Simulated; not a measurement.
# Si3H4C3 (hydrogen-terminated (110) film, 3 layers): band edges against the vacuum level

Aim: where the band edges of Si3H4C3 (hydrogen-terminated (110) film, 3 layers) lie below the vacuum, level by level.

Main program and level: unnamed code; density functionals and G0W0, plane waves, PAW, Coulomb interaction cut off across the vacuum.

This is a report of a sequence of runs, with most program output left out.

## 1. Set-up

The cell holds 10 atoms: 3 Si, 3 C and 4 H. Cell: a = 3.083 Å, b = 4.360 Å, c = 34.200 Å, α = 90.0°, β = 90.0°, γ = 90.0°. It derives from SiC. Vacuum lies along c.

The structure was relaxed with LDA (ions only). The runs that relaxed it are not among those shown. The Coulomb interaction is cut off across the vacuum.

## 2. LDA, 6×4×1 mesh

The cheap functional maps the bands first; the places of the edges decide which points the dearer methods must see.

This step: DFT, LDA, plane waves, PAW; PAW set soft_1.

Contents of input.yaml:

```yaml
crystal:
  lattice:
    - [3.082985566, 0.0, 0.0]
    - [0.0, 4.36, 0.0]
    - [0.0, 0.0, 34.2]
  atoms:
    - { symbol: Si, position: [1.0, 0.0043723488, 0.4558500579] }
    - { symbol: C, position: [1.0, 0.7500028211, 0.5] }
    - { symbol: Si, position: [0.5, 0.5037121265, 0.5] }
    - { symbol: C, position: [0.5, 0.2445739916, 0.4563536953] }
    - { symbol: Si, position: [0.0, 0.0043723488, 0.5441499421] }
    - { symbol: C, position: [0.5, 0.2445739916, 0.5436463047] }
    - { symbol: H, position: [1.0, 0.8080136711, 0.4195746327] }
    - { symbol: H, position: [0.5, 0.3882145997, 0.4296265079] }
    - { symbol: H, position: [1.0, 0.8080136711, 0.5804253673] }
    - { symbol: H, position: [0.5, 0.3882145997, 0.5703734921] }
  periodic: [true, true, false]
kpoints:
  mp_grid: { grid: [6, 4, 1] }
  band_path:
    path: [[0, 0, 0], [0.5, 0, 0], [0.5, 0.5, 0], [0, 0.5, 0], [0, 0, 0]]
    npoints: 10
hamiltonian:
  xc: lda
  pseudopotentials: { kind: paw, paw: { folder: soft_1 }, xc_functional: pbe }
scf:
  occupations: { method: fermi_dirac, width: 0.02 }
  n_extra_bands: 7
output:
  eigenvalues: true
  write_density: true
  write_potential: true
  elf: true
  volumetric_format: npy
```

Run with:

```bash
$ dft run input.yaml --threads 3 --pin off --max-ram 92160MiB --backend cuda --events-out ev --progress --plain --runs-dir out --devices 1 --max-vram 13GiB
```

It took 15 s on 1 × NVIDIA H100 80GB HBM3 (shared by 6 runs) with 3 threads of AMD EPYC 7R13 (Zen 3), shared host; peak memory 0.99 GiB; 15 s of CPU time.

Numbers from this step:

```
filled bands                    : 14
gap                             : 2.628 eV
valence top at                  : Γ
conduction bottom at            : X
least direct gap                : 2.818 eV
cell height                     : 34.2 Å
thickness between outer atoms   : 5.501 Å
ionisation potential (top face) : 5.470 eV
electron affinity (top face)    : 2.842 eV
```

The gap is indirect, with the least direct gap 0.19 eV higher.

Table of planar mean of the electrostatic potential energy by height above the sheet's middle:

```csv
height above the sheet's middle (Å),planar mean of the electrostatic potential energy (eV)
-5.5,-7.9e-4
-5.0,-0.00331
-4.5,-0.0178
-4.0,-0.0854
-3.5,-0.422
-3.0,-2.12
-2.5,-4.92
-2.0,-9.64
-1.5,-14.1
-1.0,-10.7
-0.5,-10.8
0.0,-14.5
0.5,-10.8
1.0,-10.7
1.5,-14.1
2.0,-9.64
2.5,-4.92
3.0,-2.12
3.5,-0.422
4.0,-0.0854
4.5,-0.0178
5.0,-0.00331
5.5,-7.9e-4
```

## 3. HSE06, 6×4×1 mesh

HSE06 mixes in a quarter of exact exchange at short range. Exchange couples all pairs of k points, which makes a full band path dear, so levels are read on the mesh and at chosen points.

This step: DFT, HSE06, plane waves, PAW; PAW set soft_1.

Edit input.yaml of step 2 so:

```diff
@@ -20,9 +20,9 @@
   band_path:
-    path: [[0, 0, 0], [0.5, 0, 0], [0.5, 0.5, 0], [0, 0.5, 0], [0, 0, 0]]
-    npoints: 10
+    path: [[0.0, 0.0, 0.0], [0.5, 0.0, 0.0], [0.5, 0.5, 0.0], [0.0, 0.5, 0.0]]
+    npoints: 1
 hamiltonian:
-  xc: lda
-  pseudopotentials: { kind: paw, paw: { folder: soft_1 }, xc_functional: pbe }
+  xc: hse06
+  pseudopotentials: { kind: paw, paw: { folder: soft_1 } }
 scf:
-  occupations: { method: fermi_dirac, width: 0.02 }
+  occupations: { method: fixed }
   n_extra_bands: 7
@@ -30,5 +30 @@
   eigenvalues: true
-  write_density: true
-  write_potential: true
-  elf: true
-  volumetric_format: npy
```

Wall time 42 s (1 × NVIDIA H100 80GB HBM3 (shared by 6 runs) with 3 threads); peak memory 1.7 GiB.

This step gave:

```yaml
gap: 3.751 eV
valence_top_at: Γ
conduction_bottom_at: X
least_direct_gap: 3.889 eV
cell_height: 34.2 Å
thickness_between_outer_atoms: 5.501 Å
ionisation_potential_top_face: 5.930 eV
electron_affinity_top_face: 2.179 eV
exact_exchange_fraction: 0.25
```

The gap stands +1.12 eV against LDA.

## 4. G0W0@LDA, 288 bands, 6×4×1 mesh

G0W0 replaces the xc potential by the self-energy, built once from these orbitals. Only a window of levels is corrected, while the sums run over the empty bands that the input names. This step takes PAW set soft_1 files.

This step: G0W0 on LDA, plane waves, PAW; PAW set soft_1.

Edit input.yaml of step 3 so:

```diff
@@ -19,12 +19,12 @@
   mp_grid: { grid: [6, 4, 1] }
-  band_path:
-    path: [[0.0, 0.0, 0.0], [0.5, 0.0, 0.0], [0.5, 0.5, 0.0], [0.0, 0.5, 0.0]]
-    npoints: 1
 hamiltonian:
-  xc: hse06
-  pseudopotentials: { kind: paw, paw: { folder: soft_1 } }
+  xc: lda
+  pseudopotentials: { kind: paw, paw: { folder: soft_1 }, xc_functional: pbe }
 scf:
   occupations: { method: fixed }
-  n_extra_bands: 7
-output:
-  eigenvalues: true
+gw:
+  n_empty_bands: 274
+  ecut_chi: 41
+  qp_bands: [v3, c3]
+  qp_kpoints: band_edges
+  screening: { model: contour_deformation }
```

Wall time 35 s (1 × NVIDIA H100 80GB HBM3 (shared by 6 runs) with 3 threads); peak memory 1.8 GiB.

This step gave:

* bands summed: 288
* plane waves in the screening matrix: 281
* G0W0 gap on the mesh: 4.062 eV
* k of the valence top: 0, 0, 0
* k of the conduction bottom: -0.5, 0, 0
* starting gap on the mesh: 2.628 eV
* least direct G0W0 gap on the computed points: 4.230 eV

The gap on the mesh goes from 2.63 eV to 4.06 eV, a correction of +1.43 eV. Between the two edge states, bare exchange in place of the xc potential would open the gap by 7.22 eV, and correlation takes back 5.79 eV.

## 5. G0W0@LDA, 692 bands, 6×4×1 mesh

Bands and screening cutoff are moved together, since each hides the error of the other.

Edit input.yaml of step 4 so:

```diff
@@ -24,5 +24,6 @@
   occupations: { method: fixed }
+  convergence: { dr2_threshold: 1.0e-10 }
 gw:
-  n_empty_bands: 274
-  ecut_chi: 41
+  n_empty_bands: 678
+  ecut_chi: 75.0
   qp_bands: [v3, c3]
```

The job ended after 70 s (1 × NVIDIA H100 80GB HBM3 (shared by 6 runs) with 3 threads; peak memory 3.2 GiB).

This step gave:

* bands summed: 692
* plane waves in the screening matrix: 675
* G0W0 gap on the mesh: 4.322 eV
* k of the valence top: 0, 0, 0
* k of the conduction bottom: -0.5, 0, 0
* starting gap on the mesh: 2.628 eV
* least direct G0W0 gap on the computed points: 4.477 eV

Against the run with 6×4×1 mesh, 274 empty bands, screening to 41 eV, PAW set soft_1 files, the gap moves by +0.26 eV.

## 6. Edges on one scale

Energies in eV below the vacuum level of the top face. Times are wall times on 1 × NVIDIA H100 80GB HBM3 (shared by 6 runs) with 3 threads of AMD EPYC 7R13 (Zen 3), shared host, good to a factor of about two.

```csv
level,mesh,ionisation potential,electron affinity,difference,time
LDA,6×4×1,5.47,2.84,2.63,15 s
HSE06,6×4×1,5.93,2.18,3.75,42 s
"G0W0@LDA, 288 bands",6×4×1,5.61,1.55,4.06,35 s
"G0W0@LDA, 692 bands",6×4×1,6.04,1.72,4.32,70 s
```

## 7. Summary of results

```
LDA                                           : IP 5.47 eV, EA 2.84 eV
HSE06                                         : IP 5.93 eV, EA 2.18 eV
G0W0@LDA, 692 bands (short of the band limit) : IP 6.04 eV, EA 1.72 eV
estimated G0W0 limit                          : IP 6.35 eV, EA 1.84 eV
known limits                                  : not at the basis limit; coarse mesh for a sheet
```

**Reading.** From 288 to 692 bands the ionisation potential grows by +0.43 eV while the gap changes by +0.26 eV. A line in one over the bands estimates limits of 6.35 eV and 1.84 eV. Against LDA, G0W0 at that limit moves the valence edge by −0.88 eV and the conduction edge by +1.00 eV. Absolute G0W0 levels, the valence edge above all, usually converge more slowly with bands than the gap, and all values hold for this one mesh. In a film the band edges may be surface states, so its gap need not approach the bulk's. At these cutoffs the gaps of films stand short of the band limit, often by tenths of an eV, while the trend with thickness is less touched. The mesh in the plane is coarse for a sheet; gap and any exciton binding can still move on denser ones.

[Paths, hosts, dates, memory and timing lines, banners, echoed tables and standing remarks are left out of the program output.]

[Logs are printed without paths, hosts, clocks, repeated set-up lines and the standing remarks that a program may print on its own settings, such as how far it seeks lower states.]

[Runs of the session that timed out or met a known fault of the program may be left out.]

[Cells called generated may have been cut or substituted from an entry of the Crystallography Open Database or the Materials Project.]

[Hosts, paths, dates, database ids (printed as entryN), source tags and the programs' standing remarks are cut or masked in the printed files.]
